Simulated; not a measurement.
# NaF (001) on TaC(001): work function and capacitance

How does NaF (001) on TaC(001) act as a gate dielectric or work-function layer?

Calculated with an electronic-structure code; plane-wave DFT, PBE, built-in PAW.

## (1) The starting structure

The cell holds 8 atoms: 4 Ta and 4 C. Cell: a = 3.274 Å, b = 3.274 Å, c = 24.493 Å, α = 90.0°, β = 90.0°, γ = 90.0°. Vacuum lies along c.

## (2) The bare metal

The metal alone, strained to the film's lattice, gives the work function from which the change is counted. The dipole correction removes the false field that a one-sided slab makes across the periodic vacuum, so each face gets a flat vacuum level of its own.

File input.yaml:

```yaml
crystal:
  lattice:
    - [3.2739044, 0.0, 0.0]
    - [0.0, 3.2739044, 0.0]
    - [0.0, 0.0, 24.4927579271]
  atoms:
    - { symbol: Ta, position: [0.5, 0.5, 0.3674555567] }
    - { symbol: C, position: [0.0, 0.0, 0.3674555567] }
    - { symbol: Ta, position: [0.0, 0.0, 0.4558185189] }
    - { symbol: C, position: [0.5, 0.5, 0.4558185189] }
    - { symbol: Ta, position: [0.5, 0.5, 0.5441814811] }
    - { symbol: C, position: [0.0, 0.0, 0.5441814811] }
    - { symbol: Ta, position: [0.0, 0.0, 0.6325444433] }
    - { symbol: C, position: [0.5, 0.5, 0.6325444433] }
kpoints:
  mp_grid: { grid: [10, 10, 1] }
hamiltonian:
  xc: pbe
scf:
  occupations: { method: fermi_dirac, width: 0.1 }
  convergence: { dr2_threshold: 1.0e-09 }
efield:
  axis: 3
  dipole_correction: true
  ramp_position: 0.97
  ramp_width: 0.06
relax:
  f_tol: 0.005
  max_steps: 90
  constraints: [{ sites: [0, 1, 2, 3] }]
output:
  write_potential: true
  write_density: true
  volumetric_format: npy
```

Command:

```console
$ dft run input.yaml --threads 4 --pin off --max-ram 12288MiB --backend cpu --events-out ev --progress --plain --runs-dir out
```

Numbers of over 12 decimals in the logs are rounded to 6 here.

The program printed:

```text
Engine: dft, aarch64-unknown-linux-gnu
Pseudopotentials: kind: paw
Pseudopotential: Ta, paw, valence charge 13, recommended cutoff 420 eV (normal), Ta.paw
Pseudopotential: C, paw, valence charge 4, recommended cutoff 420 eV (normal), C.paw
Functional definition: PBE
  parameter kappa = 0.804
  parameter beta = 0.066725
  exchange = pbe_x(kappa = kappa, mu = beta*pi^2/3)
  correlation = pbe_c(beta = beta)
Crystal: 8 atoms, lattice volume = 262.524 Å³
Basis set: ecut = 420 eV, 5185 PW (Γ), exchange–correlation on 48×48×360 points (8 copies of the dense FFT grid, shifted against one another)
Bands: 42, of which v1, the nominal top of the filled ones, is band 34 counted from 1 (33 counted from 0)
Symmetry: 8 space group operations
k-points: 21 of 100
Non-local potential: Ta, projectors of the file, l = 0: 3, l = 1: 2, l = 2: 2, l = 3: 1
Non-local potential: C, projectors of the file, l = 0: 2, l = 1: 2, l = 2: 1
PAW form: soft (Blöchl's): semilocal exchange-correlation on the pseudo side does not see the compensation charge
PAW one-centre angular grid: Ta, 590 points (default); XC on 64 Gauss nodes
PAW one-centre angular grid: C, 110 points (default); XC on 64 Gauss nodes
Initial density: superposition of atomic densities (neutral atoms: chi_scale 0, normalization atom), corrected by the library's trained network
Initial wavefunctions: pseudopotential atomic-orbital guess
Functional: x = pbe(κ = 0.804, μ = 0.219515), c = pbe(β = 0.066725)
SCF iter   1: F=—  HF=-40734.368860 eV  |F-HF|=—  |Δ(HF+E_count)|=         —  Δρ=2.91e-3  dr2=5.42e-2  ethr=1.77e-3  p=0.000 e·Å  D=7.11e-14 V/Å  ΔV_dip=-0.00 eV  dr2_dipole=7.92e-7  V_vac-E_F(+/−)=3.49/3.49 eV  ⟨swp⟩=8.3  Hψ=4334  notcnv=0
efield: sawtooth ramp at fractional position 0.9700 (set: `efield.ramp_position`, or a place that a band, a saddle search or an elastic batch's reference lends), width 0.0600; the density the first Hamiltonian is built on has a dipole p = 0.000 e·Å; the dipole correction subtracts the counter field D = 7.11e-14 V/Å, which shifts the + side's vacuum level by -0.00 eV against the − side's; the planar-averaged density in the ramp window peaks in size at 1.4e-5 e/Å³
preconditioner: auto → LDOS  [metal: Δε(μ)=0.059 eV  Ē_g=7.321 eV  σ=0.100 eV  W_gap=0.15  n_scr=52 (ndim 8)  ℏωp=13.8 eV  f_vac=0.572  D(μ)=4.04/eV (n_scr^D=12)  β→1.0]
SCF iter   2: F=—  HF=-40734.368848 eV  |F-HF|=—  |Δ(HF+E_count)|=   1.20e-5  Δρ=1.74e-3  dr2=1.04e-2  ethr=7.97e-5  p=-0.000 e·Å  D=-1.49e-5 V/Å  ΔV_dip=0.00 eV  dr2_dipole=4.95e-7  V_vac-E_F(+/−)=3.43/3.43 eV  ⟨swp⟩=2.0  Hψ=1447  notcnv=0
SCF iter   3: F=—  HF=-40734.366900 eV  |F-HF|=—  |Δ(HF+E_count)|=   1.95e-3  Δρ=4.67e-4  dr2=1.25e-3  ethr=1.53e-5  p=-0.000 e·Å  D=-6.52e-6 V/Å  ΔV_dip=0.00 eV  dr2_dipole=1.07e-7  V_vac-E_F(+/−)=3.41/3.41 eV  ⟨swp⟩=2.1  Hψ=1259  notcnv=0
SCF iter   4: F=—  HF=-40734.366792 eV  |F-HF|=—  |Δ(HF+E_count)|=   1.08e-4  Δρ=8.15e-5  dr2=8.30e-5  ethr=1.83e-6  p=-0.000 e·Å  D=-3.13e-6 V/Å  ΔV_dip=0.00 eV  dr2_dipole=1.50e-8  V_vac-E_F(+/−)=3.39/3.39 eV  ⟨swp⟩=2.4  Hψ=1300  notcnv=0
SCF iter   5: F=—  HF=-40734.366770 eV  |F-HF|=—  |Δ(HF+E_count)|=   2.24e-5  Δρ=2.12e-5  dr2=2.66e-6  ethr=1.22e-7  p=-0.000 e·Å  D=-1.27e-6 V/Å  ΔV_dip=0.00 eV  dr2_dipole=4.06e-10  V_vac-E_F(+/−)=3.38/3.38 eV  ⟨swp⟩=2.2  Hψ=1242  notcnv=0
SCF iter   6: F=—  HF=-40734.366997 eV  |F-HF|=—  |Δ(HF+E_count)|=   2.28e-4  Δρ=7.66e-6  dr2=4.87e-7  ethr=3.91e-9  p=-0.000 e·Å  D=-4.38e-7 V/Å  ΔV_dip=0.00 eV  dr2_dipole=4.88e-12  V_vac-E_F(+/−)=3.38/3.38 eV  ⟨swp⟩=2.5  Hψ=1637  notcnv=0
SCF iter   7: F=—  HF=-40734.366997 eV  |F-HF|=—  |Δ(HF+E_count)|=   6.94e-8  Δρ=3.79e-6  dr2=6.78e-8  ethr=7.17e-10  p=-0.000 e·Å  D=-1.20e-7 V/Å  ΔV_dip=0.00 eV  dr2_dipole=2.96e-12  V_vac-E_F(+/−)=3.38/3.38 eV  ⟨swp⟩=3.3  Hψ=1931  notcnv=0
SCF iter   8: F=—  HF=-40734.366997 eV  |F-HF|=—  |Δ(HF+E_count)|=   1.02e-8  Δρ=9.07e-7  dr2=3.13e-9  ethr=9.98e-11  p=-0.000 e·Å  D=-2.62e-8 V/Å  ΔV_dip=0.00 eV  dr2_dipole=1.67e-12  V_vac-E_F(+/−)=3.37/3.37 eV  ⟨swp⟩=2.1  Hψ=1509  notcnv=0
SCF iter   9: F=-40734.366997 eV  HF=-40734.366997 eV  |F-HF|=2.18e-10  |Δ(HF+E_count)|=   6.65e-9  Δρ=2.16e-7  dr2=1.30e-10  ethr=1.47e-12  p=-0.000 e·Å  D=-1.17e-8 V/Å  ΔV_dip=0.00 eV  dr2_dipole=3.22e-12  V_vac-E_F(+/−)=3.37/3.37 eV  ⟨swp⟩=10.3  Hψ=6372  notcnv=0
SCF 1 converged in 9 iterations: F = -40734.366997 eV  dr2 = 1.30e-10
  greatest PAW one-centre occupation: 0.999 electrons in one spin orbital (limit 2), on the Ta atom at site 2 (counted from 0), in its partial waves of l = 0
relax step   1: F+E_penalty+E_count = -40734.36699735 eV  Δ(F+E_penalty+E_count) = +0.000e0 eV  max|allowed force component| = 2.229e0 eV/Å  Δτ_max = 0.0000 Å  (9 SCF iters, accepted)
Initial density: handed on by an earlier stage of this run
Initial wavefunctions: those handed on with the density
iter 1 solved again at ethr=1.79e-3 eV; its pass at ethr=3.10e-3 eV (dr2=1.22e0 eV) is discarded
SCF iter   1: F=—  HF=-40734.541415 eV  |F-HF|=—  |Δ(HF+E_count)|=         —  Δρ=8.49e-3  dr2=1.25e0  ethr=1.79e-3  p=0.000 e·Å  D=6.80e-7 V/Å  ΔV_dip=-0.00 eV  dr2_dipole=5.25e-1  V_vac-E_F(+/−)=3.45/3.45 eV  ⟨swp⟩=1.1  Hψ=3468  notcnv=0
efield: sawtooth ramp at fractional position 0.9700 (set: `efield.ramp_position`, or a place that a band, a saddle search or an elastic batch's reference lends), width 0.0600; the density the first Hamiltonian is built on has a dipole p = 0.000 e·Å; the dipole correction subtracts the counter field D = 6.80e-7 V/Å, which shifts the + side's vacuum level by -0.00 eV against the − side's; the planar-averaged density in the ramp window peaks in size at 3.9e-6 e/Å³
preconditioner: auto → LDOS  [metal: Δε(μ)=0.082 eV  Ē_g=7.354 eV  σ=0.100 eV  W_gap=0.20  n_scr=52 (ndim 8)  ℏωp=13.8 eV  f_vac=0.577  D(μ)=3.30/eV (n_scr^D=10)  β→1.0]
SCF iter   2: F=—  HF=-40734.473249 eV  |F-HF|=—  |Δ(HF+E_count)|=   6.82e-2  Δρ=3.79e-3  dr2=4.32e-2  ethr=1.79e-3  p=-0.037 e·Å  D=-2.56e-2 V/Å  ΔV_dip=0.63 eV  dr2_dipole=2.10e-4  V_vac-E_F(+/−)=3.90/3.28 eV  ⟨swp⟩=2.8  Hψ=1423  notcnv=0
SCF iter   3: F=—  HF=-40734.460128 eV  |F-HF|=—  |Δ(HF+E_count)|=   1.31e-2  Δρ=1.14e-3  dr2=5.29e-3  ethr=6.35e-5  p=-0.034 e·Å  D=-2.38e-2 V/Å  ΔV_dip=0.58 eV  dr2_dipole=5.79e-4  V_vac-E_F(+/−)=3.89/3.31 eV  ⟨swp⟩=3.0  Hψ=1763  notcnv=0
SCF iter   4: F=—  HF=-40734.458846 eV  |F-HF|=—  |Δ(HF+E_count)|=   1.28e-3  Δρ=2.10e-4  dr2=3.57e-4  ethr=7.78e-6  p=-0.037 e·Å  D=-2.53e-2 V/Å  ΔV_dip=0.62 eV  dr2_dipole=9.06e-5  V_vac-E_F(+/−)=3.92/3.30 eV  ⟨swp⟩=2.0  Hψ=1272  notcnv=0
[...]
SCF iter   6: F=—  HF=-40734.588093 eV  |F-HF|=—  |Δ(HF+E_count)|=   2.34e-4  Δρ=8.01e-6  dr2=4.62e-7  ethr=3.44e-9  p=-0.021 e·Å  D=-1.46e-2 V/Å  ΔV_dip=0.36 eV  dr2_dipole=1.36e-9  V_vac-E_F(+/−)=3.66/3.30 eV  ⟨swp⟩=2.3  Hψ=1643  notcnv=0
SCF iter   7: F=—  HF=-40734.588093 eV  |F-HF|=—  |Δ(HF+E_count)|=   2.16e-8  Δρ=2.18e-6  dr2=2.13e-8  ethr=6.80e-10  p=-0.021 e·Å  D=-1.46e-2 V/Å  ΔV_dip=0.36 eV  dr2_dipole=2.12e-9  V_vac-E_F(+/−)=3.66/3.30 eV  ⟨swp⟩=3.0  Hψ=1828  notcnv=0
SCF iter   8: F=—  HF=-40734.588093 eV  |F-HF|=—  |Δ(HF+E_count)|=   3.05e-8  Δρ=6.23e-7  dr2=1.72e-9  ethr=3.14e-11  p=-0.021 e·Å  D=-1.46e-2 V/Å  ΔV_dip=0.36 eV  dr2_dipole=5.87e-11  V_vac-E_F(+/−)=3.66/3.30 eV  ⟨swp⟩=2.3  Hψ=1669  notcnv=0
SCF iter   9: F=-40734.588093 eV  HF=-40734.588093 eV  |F-HF|=2.40e-10  |Δ(HF+E_count)|=   3.47e-9  Δρ=1.66e-7  dr2=9.16e-11  ethr=1.47e-12  p=-0.021 e·Å  D=-1.46e-2 V/Å  ΔV_dip=0.36 eV  dr2_dipole=8.30e-12  V_vac-E_F(+/−)=3.66/3.30 eV  ⟨swp⟩=9.6  Hψ=6056  notcnv=0
SCF 3 converged in 9 iterations: F = -40734.588093 eV  dr2 = 9.16e-11
relax step   3: F+E_penalty+E_count = -40734.58809333 eV  Δ(F+E_penalty+E_count) = -1.290e-1 eV  max|allowed force component| = 4.264e-1 eV/Å  Δτ_max = 0.0768 Å  (9 SCF iters, accepted)
[...]
relax step   4: F+E_penalty+E_count = -40734.59648979 eV  Δ(F+E_penalty+E_count) = -8.396e-3 eV  max|allowed force component| = 1.285e-1 eV/Å  Δτ_max = 0.0285 Å  (8 SCF iters, accepted)
[...]
relax step   5: F+E_penalty+E_count = -40734.59769481 eV  Δ(F+E_penalty+E_count) = -1.205e-3 eV  max|allowed force component| = 2.380e-2 eV/Å  Δτ_max = 0.0150 Å  (7 SCF iters, accepted)
SCF iter   1: F=—  HF=-40734.597546 eV  |F-HF|=—  |Δ(HF+E_count)|=         —  Δρ=1.09e-4  dr2=6.20e-5  ethr=1.12e-6  p=-0.025 e·Å  D=-1.71e-2 V/Å  ΔV_dip=0.42 eV  dr2_dipole=7.52e-6  V_vac-E_F(+/−)=3.70/3.28 eV  ⟨swp⟩=2.0  Hψ=1474  notcnv=0
efield: sawtooth ramp at fractional position 0.9700 (set: `efield.ramp_position`, or a place that a band, a saddle search or an elastic batch's reference lends), width 0.0600; the density the first Hamiltonian is built on has a dipole p = -0.025 e·Å; the dipole correction subtracts the counter field D = -1.71e-2 V/Å, which shifts the + side's vacuum level by +0.42 eV against the − side's; the planar-averaged density in the ramp window peaks in size at 4.6e-6 e/Å³
preconditioner: auto → LDOS  [metal: Δε(μ)=0.090 eV  Ē_g=7.338 eV  σ=0.100 eV  W_gap=0.22  n_scr=52 (ndim 8)  ℏωp=13.8 eV  f_vac=0.572  D(μ)=3.35/eV (n_scr^D=10)  β→1.0]
SCF iter   2: F=—  HF=-40734.597505 eV  |F-HF|=—  |Δ(HF+E_count)|=   4.06e-5  Δρ=7.00e-5  dr2=2.68e-5  ethr=9.12e-8  p=-0.024 e·Å  D=-1.69e-2 V/Å  ΔV_dip=0.41 eV  dr2_dipole=5.85e-8  V_vac-E_F(+/−)=3.69/3.28 eV  ⟨swp⟩=3.1  Hψ=1800  notcnv=0
SCF iter   3: F=—  HF=-40734.597498 eV  |F-HF|=—  |Δ(HF+E_count)|=   7.00e-6  Δρ=1.11e-5  dr2=7.50e-7  ethr=3.94e-8  p=-0.025 e·Å  D=-1.69e-2 V/Å  ΔV_dip=0.41 eV  dr2_dipole=6.37e-8  V_vac-E_F(+/−)=3.69/3.28 eV  ⟨swp⟩=2.1  Hψ=1447  notcnv=0
SCF iter   4: F=—  HF=-40734.597735 eV  |F-HF|=—  |Δ(HF+E_count)|=   2.37e-4  Δρ=2.55e-6  dr2=2.48e-8  ethr=1.10e-9  p=-0.025 e·Å  D=-1.69e-2 V/Å  ΔV_dip=0.41 eV  dr2_dipole=8.24e-10  V_vac-E_F(+/−)=3.69/3.28 eV  ⟨swp⟩=3.0  Hψ=1752  notcnv=0
SCF iter   5: F=—  HF=-40734.597735 eV  |F-HF|=—  |Δ(HF+E_count)|=   3.50e-8  Δρ=7.66e-7  dr2=2.49e-9  ethr=3.65e-11  p=-0.025 e·Å  D=-1.69e-2 V/Å  ΔV_dip=0.41 eV  dr2_dipole=1.51e-10  V_vac-E_F(+/−)=3.69/3.28 eV  ⟨swp⟩=3.0  Hψ=1782  notcnv=0
SCF iter   6: F=-40734.597735 eV  HF=-40734.597735 eV  |F-HF|=8.44e-10  |Δ(HF+E_count)|=   8.57e-9  Δρ=2.82e-7  dr2=4.22e-10  ethr=1.47e-12  p=-0.025 e·Å  D=-1.69e-2 V/Å  ΔV_dip=0.41 eV  dr2_dipole=3.60e-15  V_vac-E_F(+/−)=3.69/3.28 eV  ⟨swp⟩=9.3  Hψ=6087  notcnv=0
SCF 6 converged in 6 iterations: F = -40734.597735 eV  dr2 = 4.22e-10
relax step   6: F+E_penalty+E_count = -40734.59773490 eV  Δ(F+E_penalty+E_count) = -4.008e-5 eV  max|allowed force component| = 2.701e-3 eV/Å  Δτ_max = 0.0025 Å  (6 SCF iters, accepted)
NSCF: frozen V_eff on 21 k-points
the band table was solved once a step of the walk had ended and its energy, with any forces and stress, was formed, with the checks that follow a solve (4228 applications of the Hamiltonian). They found nothing against the state; the energy, forces and stress were not computed again (output.eigenvalues in the input reference)
WARN: The output density's exchange-correlation potential varies sharply where the density is thin. Do not read a vacuum level from v_tot or v_xc, or from such a field of the output density. On a cell that repeats whose density bears no net charge and no dipole along the vacuum's axis use v_es (v_loc + v_h of the components); under efield.dipole_correction with no amplitude use v_es + v_field, which holds any externa [...]
SCF converged after 6 iterations
Free energy (F): -40734.597735 eV
Harris-Foulkes:  -40734.597735 eV  (|F-HF|=8.44e-10)
Internal energy: -40734.483597 eV  (E = F + TS)
E sigma→0 (E₀):  -40734.540666 eV
Entropy (-TS):   -0.114138 eV (-14.267 meV/atom)
Fermi energy:    4.507359 eV
Dipole field:    D = -0.016899 V/Å  (p = -0.024517 e·Å, saw-weighted, corrected)
Work function:   Φ+ = 3.6929 eV   Φ− = 3.2790 eV
Levels:          The Fermi level and band energies are counted from a zero that moves with the ramp; work functions are not
--- Per-component energies (eV) ---
  E_band       = -1300.076016
  E_kinetic    = 1799.423093
  E_local      = -70210.591647  (includes V_loc(G=0)·N_el)
  E_nonlocal   = 160.909429
  E_hartree    = 34237.333076
  E_xc         = -1061.764896
  E_vxc        = -1048.713172  (∫ρ·V_xc dr)
  E_paw        = -33980.533756  (= ΣΔE_a)
  E_vpaw       = -475.772047  (= ΣTr[D̂ρ^β])
  E_aug_tail   = 0.000623  (compensation charges beyond the density's cutoff)
  E_efield     = 0.000207  (sawtooth field / dipole correction)
  E_vefield    = 0.003690  (∫n·V_field dr)
  E_ewald      = 28320.740274
  E_smearing   = -0.114138  (= −TS)
  E_closure    = -0.000000  (closes the sum)
  Σ components = -40734.597735   (vs F -40734.597735, Δ=0.00e0)
--- Forces (eV/Å), atoms counted from 1 ---
  atom   1  Ta     0.00000000     0.00000000     2.48448510
  atom   2  C      0.00000000     0.00000000    -1.71718325
  atom   3  Ta    -0.00000000     0.00000000     0.95542546
  atom   4  C      0.00000000     0.00000000    -1.72134819
  atom   5  Ta     0.00000000     0.00000000    -0.00270102
  atom   6  C      0.00000000     0.00000000     0.00075480
  atom   7  Ta     0.00000000     0.00000000    -0.00062046
  atom   8  C     -0.00000000     0.00000000     0.00118508
  max |Σ_I F_I| component: 2.49e-6 eV/Å
--- Band table (eV; the first three rows and the last of 21) ---
  k-point 0: bands = [... 30 lower, 2.4931, 2.6387, 2.6387, 3.3862, 3.8306, 3.8306, 4.6042, 4.6189, ... 4 higher]
  k-point 1: bands = [... 30 lower, 2.3302, 2.5740, 2.9744, 3.0154, 3.3049, 4.1308, 4.2136, 4.4446, ... 4 higher]
  k-point 2: bands = [... 30 lower, 1.5616, 1.9021, 3.2745, 3.6987, 3.9501, 4.2007, 4.5627, 4.7050, ... 4 higher]
  k-point 20: bands = [... 30 lower, 2.4438, 2.4438, 2.7366, 3.0824, 4.7881, 4.7881, 6.6657, 6.9136, ... 4 higher]
--- Relaxed structure (6 steps of the walk, 6 accepted, 0 SCFs on fresh bases) ---
  F+E_penalty+E_count = -40734.59773490 eV   max|allowed force component| = 2.701e-3 eV/Å
  atoms:
    - { symbol: Ta, position: [0.5, 0.5, 0.367456] }
    - { symbol: C, position: [0.0, 0.0, 0.367456] }
    - { symbol: Ta, position: [0.0, 0.0, 0.455819] }
    - { symbol: C, position: [0.5, 0.5, 0.455819] }
    - { symbol: Ta, position: [0.5, 0.5, 0.543865] }
    - { symbol: C, position: [0, 0.0, 0.547492] }
    - { symbol: Ta, position: [0, 0.0, 0.630871] }
    - { symbol: C, position: [0.5, 0.5, 0.637679] }
```

Wall time 33 s (4 threads of Arm Neoverse V1, shared host); peak memory 0.63 GiB.

The steps of the relaxation:

```tsv
step	energy less that of the first step (eV)	largest force component (eV/Å)
1	0.0000	2.2288
2	-0.0921	2.1070
3	-0.2211	0.4264
4	-0.2295	0.1285
5	-0.2307	0.0238
6	-0.2307	0.0027
```

The run keeps the 8 symmetry operations that it works with, so distortions that break them were not tested.

The atoms that moved most (Å):

```tsv
atom	dx	dy	dz	length
C8	0.000	0.000	0.126	0.126
C6	0.000	0.000	0.081	0.081
Ta7	0.000	0.000	-0.041	0.041
Ta5	0.000	0.000	-0.008	0.008
```

Numbers from this step:

* energy at zero smearing: -40734.5407 eV
* work function, upper face: 3.693 eV
* work function, lower face: 3.279 eV
* dipole along the normal: -0.02452 e·Å
* step between the vacuum levels: 0.4139 eV

Running mean over 2.164 and then 2.315 Å of the planar mean; the ramp of the sawtooth is left out. The electron's electrostatic potential energy less the Fermi level by z:

```tsv
z (Å)	electron's electrostatic potential energy less the Fermi level (eV)
3	3.28
4	3.28
5	3.26
6	3.02
7	0.732
8	-4.94
9	-10.1
10	-11.7
11	-11.9
12	-11.9
13	-11.9
14	-11.9
15	-11.3
16	-7.64
17	-1.54
18	2.81
19	3.63
20	3.69
21	3.69
```

The relaxation took 6 steps and lowered the energy by 0.23 eV; the largest force on the free atoms ends at 0.0027 eV/Å.

The work function of the upper face is 3.69 eV.

(Part 1 of 6 ends here.)

[Logs are printed without paths, hosts, clocks, repeated set-up lines and the standing remarks that a program may print on its own settings, such as how far it seeks lower states.]

[Hosts, paths, dates, database ids (printed as entryN), source tags and the programs' standing remarks are cut or masked in the printed files.]

[Maps of the electrostatic potential energy from the program leave out the sawtooth potential of an applied field or a dipole correction, so their vacuum need not be flat; planar profiles and work functions include it.]
